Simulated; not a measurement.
# Simulated STM of 1T-TiSe2 on Pb(111), part 2 of 3

What would an STM show on 1T-TiSe2 on Pb(111) at several biases?

Plane-wave DFT, PBE-D3(BJ), built-in PAW (the session's first sound run).

So far, work function, upper face (eV): step 2 (relaxing the slab) 5.24.

## 3. Band densities for the images

This step: plane-wave DFT, PBE-D3(BJ), built-in PAW; Tersoff-Hamann images.

In the Tersoff-Hamann model the current follows the density of the states between the Fermi level and the bias, at the tip's place. That density is a faint tail, so the mesh is dense, empty bands are added and converged tightly, and narrow windows give the spectrum.

Input file input.yaml:

```yaml
crystal:
  lattice:
    - [3.54, 0.0, 0.0]
    - [-1.77, 3.0657299294, 0.0]
    - [0.0, 0.0, 31.9785890887]
  atoms:
    - { symbol: Pb, position: [0.0, 0.0, 0.2658028463] }
    - { symbol: Pb, position: [0.6666666667, 0.3333333333, 0.3551715118] }
    - { symbol: Pb, position: [0.3333333333, 0.6666666667, 0.4445360631] }
    - { symbol: Pb, position: [0.0, 0.0, 0.5338300553] }
    - { symbol: Se, position: [0.0, 0.0, 0.6302057422] }
    - { symbol: Ti, position: [0.3333333333, 0.6666666667, 0.678611447] }
    - { symbol: Se, position: [0.6666666667, 0.3333333333, 0.7264250205] }
kpoints:
  mp_grid: { grid: [18, 18, 1] }
hamiltonian:
  xc: pbe
  dispersion: d3bj
scf:
  occupations: { method: fermi_dirac, width: 0.05 }
  convergence: { dr2_threshold: 1.0e-09 }
  n_extra_bands: 17
efield:
  axis: 3
  dipole_correction: true
  ramp_position: 0.97
  ramp_width: 0.06
output:
  band_densities:
    - { e_range: [-0.3, 0] }
    - { e_range: [-1.0, 0] }
    - { e_range: [-2.0, 0] }
    - { e_range: [0, 0.3] }
    - { e_range: [0, 1.0] }
    - { e_range: [0, 2.0] }
    - { e_range: [-2.0, -1.8] }
    - { e_range: [-1.8, -1.6] }
    - { e_range: [-1.6, -1.4] }
    - { e_range: [-1.4, -1.2] }
    - { e_range: [-1.2, -1.0] }
    - { e_range: [-1.0, -0.8] }
    - { e_range: [-0.8, -0.6] }
    - { e_range: [-0.6, -0.4] }
    - { e_range: [-0.4, -0.2] }
    - { e_range: [-0.2, 0.0] }
    - { e_range: [0.0, 0.2] }
    - { e_range: [0.2, 0.4] }
    - { e_range: [0.4, 0.6] }
    - { e_range: [0.6, 0.8] }
    - { e_range: [0.8, 1.0] }
    - { e_range: [1.0, 1.2] }
    - { e_range: [1.2, 1.4] }
    - { e_range: [1.4, 1.6] }
    - { e_range: [1.6, 1.8] }
    - { e_range: [1.8, 2.0] }
  band_residual_tolerance: 0.0001
  dos: { projected: true, e_range: [-5, 4] }
  write_potential: true
  write_density: true
  volumetric_format: npy
```

Command:

```
$ dft run input.yaml --threads 2 --pin off --max-ram 3072MiB --backend cpu --events-out ev --progress --plain --runs-dir out
```

Numbers of over 12 decimals in the logs are rounded to 6 here.

Log:

```text
[...]
Crystal: 7 atoms, lattice volume = 347.054 Å³
Basis set: ecut = 420 eV, 6713 PW (Γ)
Bands: 67, of which v1, the nominal top of the filled ones, is band 50 counted from 1 (49 counted from 0)
Symmetry: 6 space group operations
[...]
k-points: 37 of 324 (time reversal used)
[...]
SCF iter   1: F=—  HF=-61069.168435 eV  |F-HF|=—  |Δ(HF+E_count)|=         —  Δρ=2.92e-3  dr2=1.49e0  ethr=1.77e-3  p=-0.079 e·Å  D=-4.13e-2 V/Å  ΔV_dip=1.32 eV  dr2_dipole=1.14e0  V_vac-E_F(+/−)=5.18/3.86 eV  ⟨swp⟩=6.9  Hψ=10643  notcnv=0  defer=146
[...]
SCF iter   9: F=-61069.143063 eV  HF=-61069.143063 eV  |F-HF|=1.67e-10  |Δ(HF+E_count)|=   4.37e-9  Δρ=1.84e-7  dr2=1.73e-10  ethr=1.00e-12  p=-0.081 e·Å  D=-4.20e-2 V/Å  ΔV_dip=1.34 eV  dr2_dipole=3.47e-13  V_vac-E_F(+/−)=5.25/3.91 eV  ⟨swp⟩=16.9  Hψ=12457  notcnv=0
SCF 1 converged in 9 iterations: F = -61069.143063 eV  dr2 = 1.73e-10
[...]
WARN: The output density's exchange-correlation potential varies sharply where the density is thin. Do not read a vacuum level from v_tot or v_xc, or from such a field of the output density. On a cell that repeats whose density bears no net charge and no dipole along the vacuum's axis use v_es (v_loc + v_h of the components); under efield.dipole_correction with no amplitude use v_es + v_field, which holds any externa [...]
SCF converged after 9 iterations
Free energy (F): -61069.143063 eV
[...]
Internal energy: -61069.118003 eV  (E = F + TS)
E sigma→0 (E₀):  -61069.130533 eV
Entropy (-TS):   -0.025061 eV (-3.580 meV/atom)
Fermi energy:    3.556808 eV
Dipole field:    D = -0.041989 V/Å  (p = -0.080532 e·Å, saw-weighted, corrected)
Work function:   Φ+ = 5.2492 eV   Φ− = 3.9065 eV
[...]
--- Band table (eV; the first three rows and the last of 37) ---
  k-point 0: bands = [... 46 lower, 3.7614, 3.7614, 3.9428, 3.9428, 4.2468, 5.3867, 6.8752, 6.8752, ... 13 higher]
  k-point 1: bands = [... 46 lower, 3.3008, 3.4796, 4.0552, 4.2075, 4.3752, 5.4323, 6.6754, 6.8393, ... 13 higher]
  k-point 2: bands = [... 46 lower, 3.0958, 3.1354, 4.0313, 4.4973, 4.5602, 5.5025, 6.3017, 6.7530, ... 13 higher]
  k-point 36: bands = [... 46 lower, 1.3494, 1.3563, 1.5327, 2.2059, 2.2381, 2.8492, 3.2729, 3.3081, ... 13 higher]
--- Band densities, each state counted as filled ---
  window                                       electrons  max residual (eV)  cut levels
  e_range: [-0.3, 0]                            1.080247             4.1e-6           0
  e_range: [-1, 0]                              3.061728             4.1e-6           0
  e_range: [-2, 0]                              7.604938             4.1e-6           0
  e_range: [0, 0.3]                             0.938272             4.6e-5           0
  e_range: [0, 1]                               4.197531             4.7e-5           0
  e_range: [0, 2]                              11.037037             4.7e-5           0
  e_range: [-2, -1.8]                           1.166667             3.6e-6           0
  e_range: [-1.8, -1.6]                         0.851852             2.9e-6           0
  e_range: [-1.6, -1.4]                         1.185185             3.2e-6           0
  e_range: [-1.4, -1.2]                         0.858025             2.9e-6           0
  e_range: [-1.2, -1]                           0.481481             1.6e-6           0
  e_range: [-1, -0.8]                           0.370370             1.8e-6           0
  e_range: [-0.8, -0.6]                         0.648148             3.5e-6           0
  e_range: [-0.6, -0.4]                         0.592593             2.2e-6           0
  e_range: [-0.4, -0.2]                         0.839506             2.9e-6           0
  e_range: [-0.2, 0]                            0.611111             4.1e-6           0
  e_range: [0, 0.2]                             0.629630             4.1e-5           0
  e_range: [0.2, 0.4]                           0.765432             4.6e-5           0
  e_range: [0.4, 0.6]                           1.148148             4.7e-5           0
  e_range: [0.6, 0.8]                           0.746914             3.4e-5           0
  e_range: [0.8, 1]                             0.907407             3.4e-5           0
  e_range: [1, 1.2]                             1.493827             3.5e-5           0
  e_range: [1.2, 1.4]                           1.765432             3.5e-5           0
  e_range: [1.4, 1.6]                           1.444444             3.5e-5           0
  e_range: [1.6, 1.8]                           1.166667             2.4e-5           0
  e_range: [1.8, 2]                             0.969136             3.4e-5           0
```

The job ended after 26 s (2 threads of Intel Xeon 6975P-C (Granite Rapids), shared host; peak memory 1.3 GiB; 52 s of CPU time).

This step gave:

```
energy at zero smearing        : -61069.1305 eV
work function, upper face      : 5.249 eV
work function, lower face      : 3.906 eV
dipole along the normal        : -0.08053 e·Å
decay constant at -0.3 V       : 1.302 Å⁻¹
decay constant at -1 V         : 1.243 Å⁻¹
decay constant at -2 V         : 1.325 Å⁻¹
decay constant at +0.3 V       : 1.315 Å⁻¹
decay constant at +1 V         : 1.162 Å⁻¹
decay constant at +2 V         : 1.108 Å⁻¹
step between the vacuum levels : 1.343 eV
```

Tip height over the top atom over a1 and a2. Constant current at the density 3.498e-06 e/Å^3, sample bias +0.3 V.

Ten even steps from '0' (3.14 Å) to '9' (3.69 Å):
```
555555555555555555555555
555555555555555555555555
555554444433444445555555
555544333222333445555666
655443222112223445566666
655432211011223455666666
655432100001234556677776
655432100012345567777777
655421000012455677888877
655321101123556778888877
655322112235567888888887
655432223455678899999887
655432234556788999999887
655433345567889999999887
655444455678899999999887
655444556778999999999877
655555567788999999998877
655555667888999999988876
655556677888999999888776
555556677888999998887766
555566677888888888877666
555566677778888877776665
555566667777777777666655
555556666666666666665555
```
Columns: a1 from 0 to 0.958; rows upwards: a2 from 0 to 0.958.

Tip height over the top atom over a1 and a2. Constant current at the density 4.516e-06 e/Å^3, sample bias -0.3 V.

Ten even steps from '0' (3.23 Å) to '9' (3.68 Å):
```
444444555555555555444444
444444444444444444444444
444443333333333334444444
444433322222223334444555
544332211111122334455555
554332110001123345555655
554321100001123455666666
554321000001234556677766
654321000012345667777776
654321000123456778888877
654321111234567788888877
654321112345677889998877
654322223456788999999887
654332334567789999999877
654333345677899999999877
554333455678899999998876
554444556788999999998876
544444566788999999988766
544445567788999999887765
444445567788899988877655
444455667788888888776655
444455566777787777665554
444455566677777766655544
444445555666666655554444
```
Columns: a1 from 0 to 0.958; rows upwards: a2 from 0 to 0.958.

Tip height over the top atom over a1 and a2. Constant current at the density 1.480e-05 e/Å^3, sample bias -1 V.

Ten even steps from '0' (3.36 Å) to '9' (3.63 Å):
```
222333344444444443333222
222333333333333333332222
333222222222222222233333
333222221111122222333333
333222111111112223334444
433221100000112233444444
443221000000122344555555
543211000001123455666665
543211000011234566677666
543211000112345667777766
543211001123456778888776
543211111234567888888876
543221122345678899998876
543222223456788999998876
543222234567889999998876
543222345667899999998766
433223345678899999988765
433233456678899999887665
333333456778899998877654
332334456778888888776544
322334456677888877665443
222334456667777766654433
222334455666666665544332
222333445555555554433322
```
Columns: a1 from 0 to 0.958; rows upwards: a2 from 0 to 0.958.

Tip height over the top atom over a1 and a2. Constant current at the density 3.175e-05 e/Å^3, sample bias -2 V.

Ten even steps from '_' (3.33 Å) to '@' (3.65 Å):
```
::::::::------====================------::::::::
::::::::::--------------------------::::::::::::
::::::::::::::::::::::::::::::::::::::::::::::::
----::::::::::::::::..::::::::::::::::----------
------::::::................::::::--------------
==----::::....__________....::::----============
====--::::..____________..::::--====++++++++++++
++==--::::..__________..::::--==++++**********++
++==--::::..________..::::--==++******####******
++==--::....______....::--==++**##############**
++==--::::..____..::::--==++**####%%%%%%%%####**
**==--::::......::::--==****##%%%%%%@@%%%%%%##**
++==--::::....::::--==++**##%%%%@@@@@@@@%%%%##**
++==--::::::::::--==++**##%%%%@@@@@@@@@@%%%%##**
++==--::::::::--==++**##%%%%@@@@@@@@@@@@%%%%##**
++==--::::::--==++**####%%@@@@@@@@@@@@@@%%####**
==----::::----==++**##%%%%@@@@@@@@@@@@%%%%##**++
==--::::::--==++****##%%@@@@@@@@@@@@@@%%##****++
----::::----==++**####%%%%@@@@@@@@%%%%####**++==
--::::::----==++**####%%%%%%%%%%%%%%####**++==--
::::::::----==++****####%%%%%%%%####****++==----
::::::::----==++****##############****++==----::
::::::::----==++++****************++++==----::::
::::::::----====++++++++**++++++++====----::::::
```
Columns: a1 from 0 to 0.958; rows upwards: a2 from 0 to 0.958.

Density over a1 and a2. Constant height 3.5 Å over the top atom, sample bias -0.3 V.

Values in units of 1e-6 e/Å³, 12 rows by 16 columns, each cell a mean:
```
3.8 3.8 3.8 3.9 3.9 4.0 4.0 4.0 4.0 4.0 4.0 3.9 3.9 3.8 3.8 3.8
3.9 3.8 3.7 3.5 3.4 3.3 3.3 3.3 3.3 3.4 3.5 3.6 3.8 3.9 4.0 4.0
4.1 3.9 3.5 3.2 3.0 2.8 2.8 2.8 3.0 3.2 3.6 3.8 4.1 4.3 4.4 4.3
4.3 3.9 3.4 3.0 2.7 2.6 2.6 2.8 3.2 3.5 4.1 4.5 4.8 5.0 4.9 4.7
4.5 3.9 3.3 2.9 2.7 2.6 2.8 3.2 3.8 4.3 5.0 5.4 5.7 5.7 5.5 5.1
4.6 4.0 3.3 3.0 2.9 3.0 3.4 3.9 4.7 5.3 6.0 6.4 6.5 6.4 5.9 5.4
4.5 3.9 3.4 3.2 3.3 3.5 4.2 4.8 5.7 6.3 6.9 7.1 7.1 6.7 6.1 5.4
4.4 3.9 3.5 3.5 3.8 4.2 4.9 5.6 6.4 7.0 7.4 7.4 7.1 6.7 5.9 5.2
4.2 3.9 3.7 3.8 4.2 4.7 5.5 6.1 6.8 7.2 7.3 7.2 6.8 6.2 5.4 4.8
4.0 3.8 3.9 4.1 4.5 5.0 5.7 6.2 6.6 6.8 6.8 6.5 6.0 5.5 4.8 4.4
3.8 3.8 4.0 4.2 4.6 5.0 5.4 5.7 5.9 6.0 5.8 5.6 5.1 4.7 4.3 4.0
3.8 3.8 3.9 4.1 4.3 4.6 4.8 4.9 5.0 5.0 4.8 4.6 4.3 4.1 3.9 3.8
```
Columns: a1 from 0 to 0.958; rows upwards: a2 from 0 to 0.958.

The local density of states 4 A over the top atom by energy, zero at the Fermi level; values in e/(Å³ eV):

| energy (eV) | mean over the cell | over Se (atom 7) | over Ti (atom 6) |
| --- | --- | --- | --- |
| -1.90 | 4.1e-6 | 7.0e-6 | 2.3e-6 |
| -1.70 | 6.6e-6 | 8.5e-6 | 5.6e-6 |
| -1.50 | 7.5e-6 | 1.1e-5 | 5.8e-6 |
| -1.30 | 2.4e-6 | 3.9e-6 | 1.3e-6 |
| -1.10 | 2.3e-7 | 4.2e-7 | 1.0e-7 |
| -0.90 | 3.5e-7 | 6.0e-7 | 1.9e-7 |
| -0.70 | 5.2e-7 | 6.2e-7 | 4.6e-7 |
| -0.50 | 8.1e-6 | 9.6e-6 | 7.2e-6 |
| -0.30 | 1.1e-5 | 1.4e-5 | 9.3e-6 |
| -0.10 | 1.6e-6 | 3.0e-6 | 3.9e-7 |
| 0.10 | 2.9e-6 | 4.6e-6 | 1.6e-6 |
| 0.30 | 5.2e-6 | 7.3e-6 | 3.4e-6 |
| 0.50 | 1.2e-5 | 1.5e-5 | 9.0e-6 |
| 0.70 | 3.1e-6 | 4.2e-6 | 2.3e-6 |
| 0.90 | 1.6e-5 | 1.8e-5 | 1.4e-5 |
| 1.10 | 3.1e-5 | 3.5e-5 | 2.9e-5 |
| 1.30 | 1.5e-5 | 1.8e-5 | 1.2e-5 |
| 1.50 | 1.3e-5 | 1.4e-5 | 1.1e-5 |
| 1.70 | 2.8e-5 | 3.0e-5 | 2.7e-5 |
| 1.90 | 1.1e-5 | 1.1e-5 | 1.0e-5 |

States from -2 to 0 eV. Table of planar mean of the window's density by height over the top atom:

| height over the top atom (Å) | planar mean of the window's density (e/Å³) |
| --- | --- |
| 1.50 | 0.00682 |
| 1.75 | 0.00345 |
| 2.00 | 0.00174 |
| 2.25 | 8.8e-4 |
| 2.50 | 4.5e-4 |
| 2.75 | 2.3e-4 |
| 3.00 | 1.2e-4 |
| 3.25 | 6.2e-5 |
| 3.50 | 3.2e-5 |
| 3.75 | 1.6e-5 |
| 4.00 | 8.4e-6 |
| 4.25 | 4.3e-6 |
| 4.50 | 2.2e-6 |
| 4.75 | 1.2e-6 |
| 5.00 | 6.0e-7 |
| 5.25 | 3.1e-7 |
| 5.50 | 1.6e-7 |
| 5.75 | 8.3e-8 |
| 6.00 | 4.3e-8 |
| 6.25 | 2.2e-8 |
| 6.50 | 1.1e-8 |
| 6.75 | 5.7e-9 |
| 7.00 | 2.8e-9 |

Projected DOS per atom over height of the atomic layer and energy from the Fermi level. Layers: Pb Pb Pb Pb Se Ti Se from below.

Ten even steps from '0' (0.00 states/eV) to '9' (4.52 states/eV), each cell a mean:
```
1111010
1111020
1111131
1111031
1111010
1111040
1111090
1011040
1011040
1001020
1111000
1010000
1000001
1111102
1211102
1111334
0000212
0000212
0000100
0000212
0000312
0000100
```
Columns: height of the atomic layer (Å) from 8.5 to 23.2 (not evenly spaced); rows upwards: energy from the Fermi level (eV) from -4.97 to 3.92.

Band density in the ca plane at fractional y = 0.000, with atoms of Pb and Se within 0.2 Å of it.

Ten even steps from '0' (-1.19 × 1e-2 Å⁻³) to '9' (1.65 × 1e-2 Å⁻³), each cell a mean:
```
55544444555667765886665577356665544444444444
55555455555667776556765567766555554444444444
55555555666666666667654455555565555544444444
56666566666666555666654444455665566655444444
56666566666666555666654444455675567655444444
56665556666666666666654444555665566554444444
55555555556666666666654456665555555444444444
55554445555667775666765578666655544444444444
55444444555667766997665586046665544444444444
```
Columns run along c (16.0 Å, from fractional 0.33 to 0.83 of the cell), rows up along a (3.5 Å). Atoms in or near the plane, at fractional coordinates: Pb at (0.53, 0.00), Se at (0.63, 0.00).

Band density in the ca plane at fractional y = 0.000, with atoms of Pb and Se within 0.2 Å of it.

Values in units of 1e-2 Å⁻³, 5 rows by 16 columns, each cell a mean:
```
1.5 0.9 0.8 1.4 2.1 2.0 2.2 1.9 1.2 2.2 2.1 0.8 0.3 0.1 0.0 0.0
1.9 1.6 1.5 2.1 2.0 1.8 2.1 1.7 0.5 1.4 1.3 1.0 1.4 0.6 0.1 0.0
2.0 2.0 1.8 2.3 1.9 1.4 1.8 1.4 0.3 0.4 1.2 1.1 2.2 1.0 0.1 0.0
1.8 1.4 1.2 1.9 2.1 1.9 2.0 1.9 0.6 2.1 1.5 0.9 1.0 0.4 0.1 0.0
1.4 0.8 0.7 1.3 2.1 1.9 2.7 1.9 1.4 0.8 2.2 0.7 0.2 0.1 0.0 0.0
```
Columns run along c (16.0 Å, from fractional 0.33 to 0.83 of the cell), rows up along a (3.5 Å). Atoms in or near the plane, at fractional coordinates: Pb at (0.53, 0.00), Se at (0.63, 0.00).

Band density in the ca plane at fractional y = 0.000, with atoms of Pb and Se within 0.2 Å of it.

Ten even steps from '0' (-0.16 Å⁻³) to '9' (0.12 Å⁻³), each cell a mean:
```
66666666666776666798478766665555555555555555
66677766676667766689998766666665555555555555
66777776667777666667877666777766555555555555
67777776666777665566666666789876655555555555
67777776666776665556666666799976655555555555
66777776667777666666776666788876655555555555
66677776677777766678987666677666555555555555
66666766666776766799898766666655555555555555
66666666666776666796058766555555555555555555
```
Columns run along c (16.0 Å, from fractional 0.40 to 0.90 of the cell), rows up along a (3.5 Å). Atoms in or near the plane, at fractional coordinates: Pb at (0.53, 0.00), Se at (0.63, 0.00).

By hand: a state at energy E under a flat barrier decays with κ = 0.512 √(barrier in eV) Å⁻¹. For the window at +0.3 V the mean barrier is 5.25 − (+0.15) = 5.10 eV, so κ = 1.16 Å⁻¹ for states at the zone centre; the fit gives 1.31 Å⁻¹. It is larger, as for states with momentum along the surface, which decay faster.

Over the biases and setpoints the corrugation runs from 0.19 to 0.55 Å.

## 4. The same run with other settings

A run with a changed input: it repeats the earlier run that gave the images with kpoints.mp_grid.grid from [18, 18, 1] to [5, 5, 1]; its output block differs too.

input.yaml, the sections that differ from step 3:

```yaml
kpoints:
  mp_grid: { grid: [5, 5, 1] }
output:
  band_densities: [{ e_range: [-1.0, 0] }, { e_range: [0, 1.0] }]
  write_potential: true
  write_density: true
  volumetric_format: npy
# crystal, hamiltonian, scf, efield: as in step 3
```

Log:

```text
[...]
Crystal: 7 atoms, lattice volume = 347.054 Å³
Basis set: ecut = 420 eV, 6713 PW (Γ)
Bands: 67, of which v1, the nominal top of the filled ones, is band 50 counted from 1 (49 counted from 0)
Symmetry: 6 space group operations
[...]
k-points: 5 of 25 (time reversal used)
[...]
SCF iter   1: F=—  HF=-61069.005948 eV  |F-HF|=—  |Δ(HF+E_count)|=         —  Δρ=2.71e-3  dr2=8.91e-1  ethr=1.77e-3  p=-0.079 e·Å  D=-4.13e-2 V/Å  ΔV_dip=1.32 eV  dr2_dipole=7.42e-1  V_vac-E_F(+/−)=5.19/3.87 eV  ⟨swp⟩=7.0  Hψ=1412  notcnv=0  defer=20
[...]
SCF iter  12: F=-61068.989086 eV  HF=-61068.989086 eV  |F-HF|=0.00e0  |Δ(HF+E_count)|=  1.09e-10  Δρ=9.61e-8  dr2=2.16e-10  ethr=1.00e-12  p=-0.079 e·Å  D=-4.14e-2 V/Å  ΔV_dip=1.32 eV  dr2_dipole=3.14e-11  V_vac-E_F(+/−)=5.28/3.95 eV  ⟨swp⟩=2.0  Hψ=597  notcnv=0
SCF 1 converged in 12 iterations: F = -61068.989086 eV  dr2 = 2.16e-10
[...]
SCF converged after 12 iterations
Free energy (F): -61068.989086 eV
[...]
Internal energy: -61068.948390 eV  (E = F + TS)
E sigma→0 (E₀):  -61068.968738 eV
Entropy (-TS):   -0.040696 eV (-5.814 meV/atom)
Fermi energy:    3.513092 eV
Dipole field:    D = -0.041368 V/Å  (p = -0.079341 e·Å, saw-weighted, corrected)
Work function:   Φ+ = 5.2751 eV   Φ− = 3.9522 eV
[...]
--- Band table (eV; the first three rows and the last of 5) ---
  k-point 0: bands = [... 46 lower, 3.6758, 3.6758, 3.9012, 3.9012, 4.2119, 5.3961, 6.8173, 6.8173, ... 13 higher]
  k-point 1: bands = [... 46 lower, 2.5944, 3.2716, 3.8362, 4.5134, 4.7443, 4.9653, 5.3135, 5.6778, ... 13 higher]
  k-point 2: bands = [... 46 lower, 1.3020, 1.6989, 2.1799, 2.6190, 3.3121, 3.6221, 4.8039, 4.9692, ... 13 higher]
  k-point 4: bands = [... 46 lower, 1.1488, 1.3401, 1.5799, 1.8970, 3.2853, 3.5257, 4.0813, 4.2062, ... 13 higher]
--- Band densities, each state counted as filled ---
  window                                       electrons  max residual (eV)  cut levels
  e_range: [-1, 0]                              3.440000             1.7e-6           0
  e_range: [0, 1]                               4.720000             6.1e-5           0
```

Elapsed: 4 s, on 2 threads; peak memory 0.69 GiB.

| quantity | this run | earlier run | difference |
| --- | --- | --- | --- |
| work function, upper face (eV) | 5.275 | 5.249 | 0.026 |
| work function, lower face (eV) | 3.952 | 3.906 | 0.046 |
| dipole along the normal (e·Å) | -0.07934 | -0.08053 | 0.0012 |
| decay constant at -1 V (Å⁻¹) | 1.257 | 1.243 | 0.014 |
| corrugation at -1 V, setpoint from 3.5 Å (Å) | 0.3030 | 0.2691 | 0.034 |
| decay constant at +1 V (Å⁻¹) | 1.155 | 1.162 | -0.0069 |
| corrugation at +1 V, setpoint from 3.5 Å (Å) | 0.2876 | 0.3281 | -0.040 |

What moves beyond 0.01 in its unit (for the dipole 0.5 % and 5e-5 e·Å, for corrugations under 0.1 Å a tenth of their size): work function, lower face (+0.0457 eV), corrugation at +1 V, setpoint from 3.5 Å (-0.0405 Å), corrugation at -1 V, setpoint from 3.5 Å (+0.0339 Å), dipole along the normal (+0.00119 e·Å) and work function, upper face (+0.0259 eV), among others.

The change shows in the results, which are not taken further.

[end of part 2 of 3]

[Logs are printed without paths, hosts, clocks, repeated set-up lines and the standing remarks that a program may print on its own settings, such as how far it seeks lower states.]

[Hosts, paths, dates, database ids (printed as entryN), source tags and the programs' standing remarks are cut or masked in the printed files.]
